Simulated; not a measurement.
**Screened interactions in NdTlTe2 (R-3m)**

Wanted: the parameters of a Hubbard-Kanamori model for NdTlTe2 (R-3m).

Method: non-magnetic LDA, then constrained RPA, plane waves, PAW.

## (1) Starting point

It takes space group R-3m (No. 166, trigonal). Conventional cell: a = 4.581 Å, b = 4.581 Å, c = 24.319 Å, α = 90.00°, β = 90.00°, γ = 120.00°. Nd has 6 Te at 3.20 Å nearest. Nearest to Tl lie 6 Te at 3.48 Å. Nearest to Te lie 3 Nd at 3.20 Å and 3 Tl at 3.48 Å. Farther neighbours and most contacts between anions are not listed.

The cell and positions are those that the Materials Project relaxed with its own functionals (PBE, PBE+U or r2SCAN), kept fixed. At the settings of the band run the largest force is still 0.38 eV/Å. Spin-orbit coupling is left out unless a step names it. The default PAW set here is soft_2. Its files were made with PBE.

## (2) LDA bands and orbital weights

This step: DFT, LDA, plane waves, PAW.

The input, input.yaml:

```yaml
crystal:
  lattice:
    - [3.60049823, 6.83967717, -3.60049823]
    - [6.83967717, 3.60049823, -3.60049823]
    - [3.60049823, 3.60049823, -6.83967717]
  atoms:
    - { symbol: Nd, position: [0.0, 0.0, 0.0] }
    - { symbol: Tl, position: [0.5, 0.5, 0.5] }
    - { symbol: Te, position: [0.74048918, 0.74048918, 0.74048918] }
    - { symbol: Te, position: [0.25951082, 0.25951082, 0.25951082] }
kpoints:
  mp_grid: { grid: [8, 8, 8] }
  band_path:
    path:
      - [[0.0, 0.0, 0.0], [0.5, 0.5, 0.5], [0.81559255, 0.18440745, 0.5]]
      - [[0.5, -0.18440745, 0.18440745], [0.5, 0.0, 0.0], [0.0, 0.0, 0.0], [0.34220372, -0.34220372, 0.0]]
      - [[0.65779628, 0.0, 0.34220372], [0.5, 0.0, 0.5], [0.0, 0.0, 0.0]]
    npoints: 10
hamiltonian:
  xc: lda
scf:
  occupations: { method: gaussian, width: 0.08 }
  n_extra_bands: 21
  max_iter: 150
output:
  eigenvalues: true
  forces: true
  stress: true
  fatbands: true
  write_density: true
  write_potential: true
  elf: true
  volumetric_format: npy
```

Launch:

```
dft run input.yaml --threads 4 --pin off --max-ram 9216MiB --backend cpu --events-out ev --progress --plain --runs-dir out
```

Numbers of over 12 decimals in the logs are rounded to 6 here.

Log:

```text
basis.fft_grid_basis auto: the FFT boxes are laid along the combinations [[1, -1, 0], [0, 1, 0], [0, -1, 1]] of the cell's own vectors, 4.581, 8.527 and 4.581 Å long. The dense box has 32×60×32 points. Along the cell's own vectors, as sized, it would have 60×60×60, 3.52 times as many. Of the 12 symmetry operations that the crystal satisfies within crystal.symmetry.tolerance (time reversal apart; of a slab, those that [...]
Nd: projections on atomic orbitals take those of the free atom [Kr 4d10] 4f4 5s2 5p6 5d0 6s2, of charge +0.00 (hamiltonian.pseudopotentials.projection_atoms); the dataset's partial waves leave at most 1.1e-3 of an orbital's norm unspanned inside its sphere
scf.n_extra_bands = 21 over 30 filled bands (N_el = 59.0): the run solves 51 bands
Engine: dft, aarch64-unknown-linux-gnu
Pseudopotentials: kind: paw
Pseudopotential: Nd, paw, valence charge 14, recommended cutoff 420 eV (normal), Nd.paw
Pseudopotential: Tl, paw, valence charge 13, recommended cutoff 420 eV (normal), Tl.paw
Pseudopotential: Te, paw, valence charge 16, recommended cutoff 420 eV (normal), Te.paw
Functional definition: SPW92
  exchange = slater_x
  correlation = pw_c
Crystal: 4 atoms, lattice volume = 147.319 Å³
Basis set: ecut = 420 eV, 2907 PW (Γ), FFT grids on a1−a2, a2, −a2+a3
Bands: 51, of which v1, the nominal top of the filled ones, is band 30 counted from 1 (29 counted from 0)
Symmetry: 12 space group operations
Space group: R-3m (ITA 166), of the structure as read, at distance tolerance 5.3e-5 Å
k-points: 65 of 512
Non-local potential: Nd, projectors of the file, l = 0: 3, l = 1: 2, l = 2: 2, l = 3: 3
Non-local potential: Tl, projectors of the file, l = 0: 2, l = 1: 2, l = 2: 2, l = 3: 1
Non-local potential: Te, projectors of the file, l = 0: 2, l = 1: 2, l = 2: 2, l = 3: 2
PAW form: soft (Blöchl's): semilocal exchange-correlation on the pseudo side does not see the compensation charge
PAW frozen core: Nd, regenerated for the run's functional, and the local potential with it (the file was generated under x = pbe(κ = 0.804, μ = 0.219515), c = pbe(β = 0.066725))
PAW frozen core: Tl, regenerated for the run's functional, and the local potential with it (the file was generated under x = pbe(κ = 0.804, μ = 0.219515), c = pbe(β = 0.066725))
PAW frozen core: Te, regenerated for the run's functional, and the local potential with it (the file was generated under x = pbe(κ = 0.804, μ = 0.219515), c = pbe(β = 0.066725))
PAW one-centre angular grid: Nd, 590 points (default); XC on 64 Gauss nodes
PAW one-centre angular grid: Tl, 590 points (default); XC on 64 Gauss nodes
PAW one-centre angular grid: Te, 590 points (default); XC on 64 Gauss nodes
Initial density: superposition of atomic densities (neutral atoms: chi_scale 0, normalization atom), corrected by the library's trained network
Initial wavefunctions: pseudopotential atomic-orbital guess
Functional: x = slater, c = lda
SCF iter   1: F=—  HF=-31946.828867 eV  |F-HF|=—  |Δ(HF+E_count)|=         —  Δρ=5.14e-3  dr2=1.91e-2  ethr=1.77e-3  ⟨swp⟩=6.0  Hψ=14628  notcnv=0  defer=333
preconditioner: auto → LDOS  [metal: Δε(μ)=0.000 eV  Ē_g=12.477 eV  σ=0.080 eV  W_gap=0.00  n_scr=30 (ndim 8)  ℏωp=18.6 eV  f_vac=0.030  D(μ)=54.95/eV (n_scr^D=1340)  β→1.0]
SCF iter   2: F=—  HF=-31946.827027 eV  |F-HF|=—  |Δ(HF+E_count)|=   1.84e-3  Δρ=5.00e-3  dr2=1.29e-2  ethr=3.24e-5  ⟨swp⟩=2.8  Hψ=6136  notcnv=0  defer=440
SCF iter   3: F=—  HF=-31946.840144 eV  |F-HF|=—  |Δ(HF+E_count)|=   1.31e-2  Δρ=1.85e-2  dr2=1.65e-1  ethr=2.18e-5  ⟨swp⟩=2.5  Hψ=4622  notcnv=0  defer=440  recentre
SCF iter   4: F=—  HF=-31946.832492 eV  |F-HF|=—  |Δ(HF+E_count)|=   7.65e-3  Δρ=1.71e-2  dr2=1.45e-1  ethr=2.18e-5  ⟨swp⟩=2.2  Hψ=3782  notcnv=0  defer=440
SCF iter   5: F=—  HF=-31946.821519 eV  |F-HF|=—  |Δ(HF+E_count)|=   1.10e-2  Δρ=9.13e-4  dr2=7.65e-4  ethr=2.18e-5  ⟨swp⟩=1.0  Hψ=2695  notcnv=0  defer=440
SCF iter   6: F=—  HF=-31946.821639 eV  |F-HF|=—  |Δ(HF+E_count)|=   1.20e-4  Δρ=1.18e-3  dr2=6.04e-4  ethr=1.30e-6  ⟨swp⟩=1.0  Hψ=2698  notcnv=0  defer=440
SCF iter   7: F=—  HF=-31946.821483 eV  |F-HF|=—  |Δ(HF+E_count)|=   1.56e-4  Δρ=6.25e-4  dr2=2.79e-4  ethr=1.02e-6  ⟨swp⟩=1.0  Hψ=2695  notcnv=0  defer=440
SCF iter   8: F=—  HF=-31946.821461 eV  |F-HF|=—  |Δ(HF+E_count)|=   2.24e-5  Δρ=2.14e-4  dr2=8.53e-5  ethr=4.72e-7  ⟨swp⟩=1.0  Hψ=2695  notcnv=0  defer=440
SCF iter   9: F=—  HF=-31946.821450 eV  |F-HF|=—  |Δ(HF+E_count)|=   1.09e-5  Δρ=1.33e-4  dr2=3.40e-5  ethr=1.45e-7  ⟨swp⟩=1.0  Hψ=2695  notcnv=0  defer=440
SCF iter  10: F=—  HF=-31946.821447 eV  |F-HF|=—  |Δ(HF+E_count)|=   2.85e-6  Δρ=3.19e-5  dr2=1.76e-6  ethr=5.76e-8  ⟨swp⟩=1.0  Hψ=2697  notcnv=0  defer=440
SCF iter  11: F=—  HF=-31946.821447 eV  |F-HF|=—  |Δ(HF+E_count)|=   2.65e-7  Δρ=3.03e-5  dr2=5.34e-7  ethr=2.99e-9  ⟨swp⟩=2.0  Hψ=4666  notcnv=0  defer=440
SCF iter  12: F=—  HF=-31946.821447 eV  |F-HF|=—  |Δ(HF+E_count)|=   1.14e-8  Δρ=1.77e-5  dr2=1.38e-7  ethr=9.04e-10  ⟨swp⟩=1.0  Hψ=2696  notcnv=0  defer=440
SCF iter  13: F=-31946.821447 eV  HF=-31946.821447 eV  |F-HF|=1.86e-8  |Δ(HF+E_count)|=   2.42e-8  Δρ=4.79e-6  dr2=1.47e-8  ethr=1.69e-10  ⟨swp⟩=17.5  Hψ=24374  notcnv=0
SCF 1 converged in 13 iterations: F = -31946.821447 eV  dr2 = 1.47e-8
  greatest PAW one-centre occupation: 0.999 electrons in one spin orbital (limit 2), on the Te atom at site 3 (counted from 0), in its partial waves of l = 2
NSCF: frozen V_eff on 73 k-points
SCF converged after 13 iterations
Free energy (F): -31946.821447 eV
Harris-Foulkes:  -31946.821447 eV  (|F-HF|=1.86e-8)
Internal energy: -31946.643477 eV  (E = F + TS)
E sigma→0 (E₀):  -31946.732462 eV
Entropy (-TS):   -0.177970 eV (-44.492 meV/atom)
Fermi energy:    7.934158 eV
--- Per-component energies (eV) ---
  E_band       = -630.861244
  E_kinetic    = 1052.756099
  E_local      = -4715.938561  (includes V_loc(G=0)·N_el)
  E_nonlocal   = -233.739160
  E_hartree    = 2463.334187
  E_xc         = -697.901623
  E_vxc        = -592.811261  (∫ρ·V_xc dr)
  E_paw        = -24504.315218  (= ΣΔE_a)
  E_vpaw       = -1067.797400  (= ΣTr[D̂ρ^β])
  E_aug_tail   = -0.000362  (compensation charges beyond the density's cutoff)
  E_ewald      = -5312.766009
  E_core_change = 1.927171  (= ΣΔE_core)
  E_smearing   = -0.177970  (= −TS)
  E_closure    = 0.000000  (closes the sum)
  Σ components = -31946.821447   (vs F -31946.821447, Δ=0.00e0)
--- Forces (eV/Å), atoms counted from 1 ---
  atom   1  Nd     0.00000000    -0.00000000     0.00000000
  atom   2  Tl    -0.00000000     0.00000000    -0.00000000
  atom   3  Te    -0.21659258    -0.21659258     0.21659258
  atom   4  Te     0.21659258     0.21659258    -0.21659258
  max |Σ_I F_I| component: 2.78e-17 eV/Å
--- Stress (GPa, compression-positive) ---
       -4.010017      -0.031068       0.031068
       -0.031068      -4.010017       0.031068
        0.031068       0.031068      -4.010017
  P = ⅓ Tr σ = -4.0100 GPa (-40.100 kbar)
--- Band table (eV; the first three rows and the last of 65) ---
  k-point 0: bands = [... 26 lower, 6.8124, 6.8124, 7.9354, 7.9738, 7.9738, 8.0314, 8.2740, 8.3609, ... 17 higher]
  k-point 1: bands = [... 26 lower, 6.7269, 6.8877, 7.9407, 7.9726, 7.9731, 8.0256, 8.2120, 8.2624, ... 17 higher]
  k-point 2: bands = [... 26 lower, 6.5833, 6.7875, 7.9504, 7.9630, 7.9652, 8.0012, 8.0328, 8.1614, ... 17 higher]
  k-point 64: bands = [... 26 lower, 6.8848, 7.4458, 7.9358, 7.9746, 7.9746, 8.0314, 8.4100, 8.4100, ... 17 higher]
```

It took 14 s on 4 threads of Arm Neoverse V2, shared host; peak memory 0.77 GiB.

In the SCF lines HF is the Harris–Foulkes energy and dr2 the Hartree energy of the density residual, in eV; the loop may stop once dr2 is under the threshold and the program's other checks hold. Hψ counts applications of the Hamiltonian.

Numbers from this step:

```yaml
pressure: -4.010 GPa
```

Electronic bands along the path, in eV, zero at the Fermi level:

| point | band 26 | band 27 | band 28 | band 29 | band 30 | band 31 | band 32 | band 33 |
| --- | --- | --- | --- | --- | --- | --- | --- | --- |
| Γ | -1.68 | -1.12 | -1.12 | 0.00 | 0.04 | 0.04 | 0.10 | 0.34 |
| halfway | -1.08 | -1.08 | -0.86 | 0.00 | 0.04 | 0.04 | 0.10 | 0.45 |
| T | -1.05 | -1.05 | -0.49 | 0.00 | 0.04 | 0.04 | 0.10 | 0.48 |
| halfway | -1.94 | -1.76 | -1.11 | 0.00 | 0.03 | 0.04 | 0.06 | 0.10 |
| H2 | -2.07 | -1.80 | -1.61 | -0.01 | 0.00 | 0.01 | 0.03 | 0.07 |
| jump to H0 | -2.07 | -1.80 | -1.61 | -0.01 | 0.00 | 0.01 | 0.03 | 0.07 |
| halfway | -2.07 | -2.01 | -1.41 | -0.01 | 0.00 | 0.03 | 0.03 | 0.07 |
| L | -2.15 | -1.41 | -0.97 | 0.00 | 0.00 | 0.03 | 0.04 | 0.07 |
| halfway | -1.59 | -1.35 | -1.15 | 0.02 | 0.03 | 0.03 | 0.07 | 0.10 |
| Γ | -1.68 | -1.12 | -1.12 | 0.00 | 0.04 | 0.04 | 0.10 | 0.34 |
| halfway | -1.71 | -1.44 | -1.35 | 0.01 | 0.02 | 0.04 | 0.07 | 0.11 |
| S0 | -2.14 | -1.72 | -1.71 | -0.01 | 0.00 | 0.01 | 0.03 | 0.06 |
| jump to S2 | -2.14 | -1.72 | -1.71 | -0.01 | 0.00 | 0.01 | 0.03 | 0.06 |
| halfway | -1.99 | -1.73 | -1.65 | -0.01 | 0.00 | 0.02 | 0.03 | 0.07 |
| F | -1.96 | -1.93 | -1.76 | -0.02 | -0.01 | 0.02 | 0.04 | 0.07 |
| halfway | -1.49 | -1.29 | -0.89 | 0.00 | 0.03 | 0.04 | 0.07 | 0.11 |
| Γ | -1.68 | -1.12 | -1.12 | 0.00 | 0.04 | 0.04 | 0.10 | 0.34 |

Of the projections kept (Nd 5d, Nd 4f, Te 5p), the largest for each band there; the rest of the weight can lie on other orbitals:

| point | band 26 | band 27 | band 28 | band 29 | band 30 | band 31 | band 32 | band 33 |
| --- | --- | --- | --- | --- | --- | --- | --- | --- |
| Γ | Te 5p 0.68 | Te 5p 0.69 | Te 5p 0.69 | Nd 4f 0.99 | Nd 4f 1.00 | Nd 4f 1.00 | Nd 4f 1.00 | Nd 4f 0.82 |
| T | Te 5p 0.68 | Te 5p 0.68 | Nd 4f 0.56 | Nd 4f 0.99 | Nd 4f 1.00 | Nd 4f 1.00 | Nd 4f 1.00 | Nd 4f 0.68 |
| H2 | Te 5p 0.76 | Te 5p 0.66 | Te 5p 0.75 | Nd 4f 0.96 | Nd 4f 0.97 | Nd 4f 0.98 | Nd 4f 0.99 | Nd 4f 0.97 |
| H0 | Te 5p 0.76 | Te 5p 0.66 | Te 5p 0.75 | Nd 4f 0.96 | Nd 4f 0.97 | Nd 4f 0.98 | Nd 4f 0.99 | Nd 4f 0.97 |
| L | Te 5p 0.92 | Te 5p 0.84 | Te 5p 0.65 | Nd 4f 1.00 | Nd 4f 0.99 | Nd 4f 0.99 | Nd 4f 1.00 | Nd 4f 0.99 |
| Γ | Te 5p 0.68 | Te 5p 0.69 | Te 5p 0.69 | Nd 4f 0.99 | Nd 4f 1.00 | Nd 4f 1.00 | Nd 4f 1.00 | Nd 4f 0.82 |

Valence density in the ac plane of the conventional cell at fractional y = 0.000, with atoms of Nd and Tl and Te within 0.2 Å of it. It is the smooth field of the valence electrons, not physical close to the nuclei.

Values in e/Å³, 24 rows by 14 columns, each cell a mean:
```
 3  2  1  0  0  0  0  0  0  0  0  1  2  3
 0  0  0  0  0  0  0  0  0  0  0  0  0  0
 0  0  0  0  0  0  0  0  0  0  0  0  0  0
 0  0  0  0  0  0  0  0  0  0  0  0  0  0
 0  0  0  0  0  0  0  0  0  0  0  0  0  0
 5  3  1  0  0  0  0  0  0  0  0  0  1  4
10  5  1  0  0  0  0  0  0  0  0  1  3  8
 0  0  0  0  0  0  0  0  0  0  0  0  0  0
 0  0  0  0  0  0  0  0  0  0  0  0  0  0
 0  0  0  0  0  0  0  0  0  0  0  0  0  0
 0  0  0  0  0  0  0  0  0  0  0  0  0  0
 5  3  1  0  0  0  0  0  0  0  0  1  2  4
 4  2  1  0  0  0  0  0  0  0  0  1  2  3
 0  0  0  0  0  0  0  0  0  0  0  0  0  0
 0  0  0  0  0  0  0  0  0  0  0  0  0  0
 0  0  0  0  0  0  0  0  0  0  0  0  0  0
 0  0  0  0  0  0  0  0  0  0  0  0  0  0
12  6  1  0  0  0  0  0  0  0  0  1  3  9
 3  2  1  0  0  0  0  0  0  0  0  0  1  2
 0  0  0  0  0  0  0  0  0  0  0  0  0  0
 0  0  0  0  0  0  0  0  0  0  0  0  0  0
 0  0  0  0  0  0  0  0  0  0  0  0  0  0
 0  0  0  0  0  0  0  0  0  0  0  0  0  0
 3  3  2  0  0  0  0  0  0  0  0  1  2  3
```
Columns run along a (4.6 Å), rows up along c (24.3 Å), edges of the conventional cell, whose origin can differ from the input's. Atoms in or near the plane, at fractional coordinates: Nd at (0.00, 0.00), Tl at (0.00, 0.50), Te at (0.00, 0.26), Te at (0.00, 0.74).

ELF in the ac plane of the conventional cell at fractional y = 0.000, with atoms of Nd and Tl and Te within 0.2 Å of it. It is the smooth field of the valence electrons, not physical close to the nuclei.

Ten even steps from '0' (0.02) to '9' (0.77), each cell a mean:
```
89742345422698
11136888875211
00123455543100
00001233221000
65321223222345
35776310257764
12588410268742
77642111113567
11111233221111
00146888875200
22223577642222
23442100123442
23432111113443
21124688753111
00146788875200
22111122211112
77753100124677
02578510378631
56775210146765
44211233321234
00001222211000
00134566654200
22136888874212
79941234312798
```
Columns run along a (4.6 Å), rows up along c (24.3 Å), edges of the conventional cell, whose origin can differ from the input's. Atoms in or near the plane, at fractional coordinates: Nd at (0.00, 0.00), Tl at (0.00, 0.50), Te at (0.00, 0.26), Te at (0.00, 0.74).

(Part 1 of 2 ends here.)

[Paths, hosts, dates, memory and timing lines, banners, echoed tables and standing remarks are left out of the program output.]

[Logs are printed without paths, hosts, clocks, repeated set-up lines and the standing remarks that a program may print on its own settings, such as how far it seeks lower states.]

[Runs of the session that timed out or met a known fault of the program may be left out.]

[Hosts, paths, dates, database ids (printed as entryN), source tags and the programs' standing remarks are cut or masked in the printed files.]
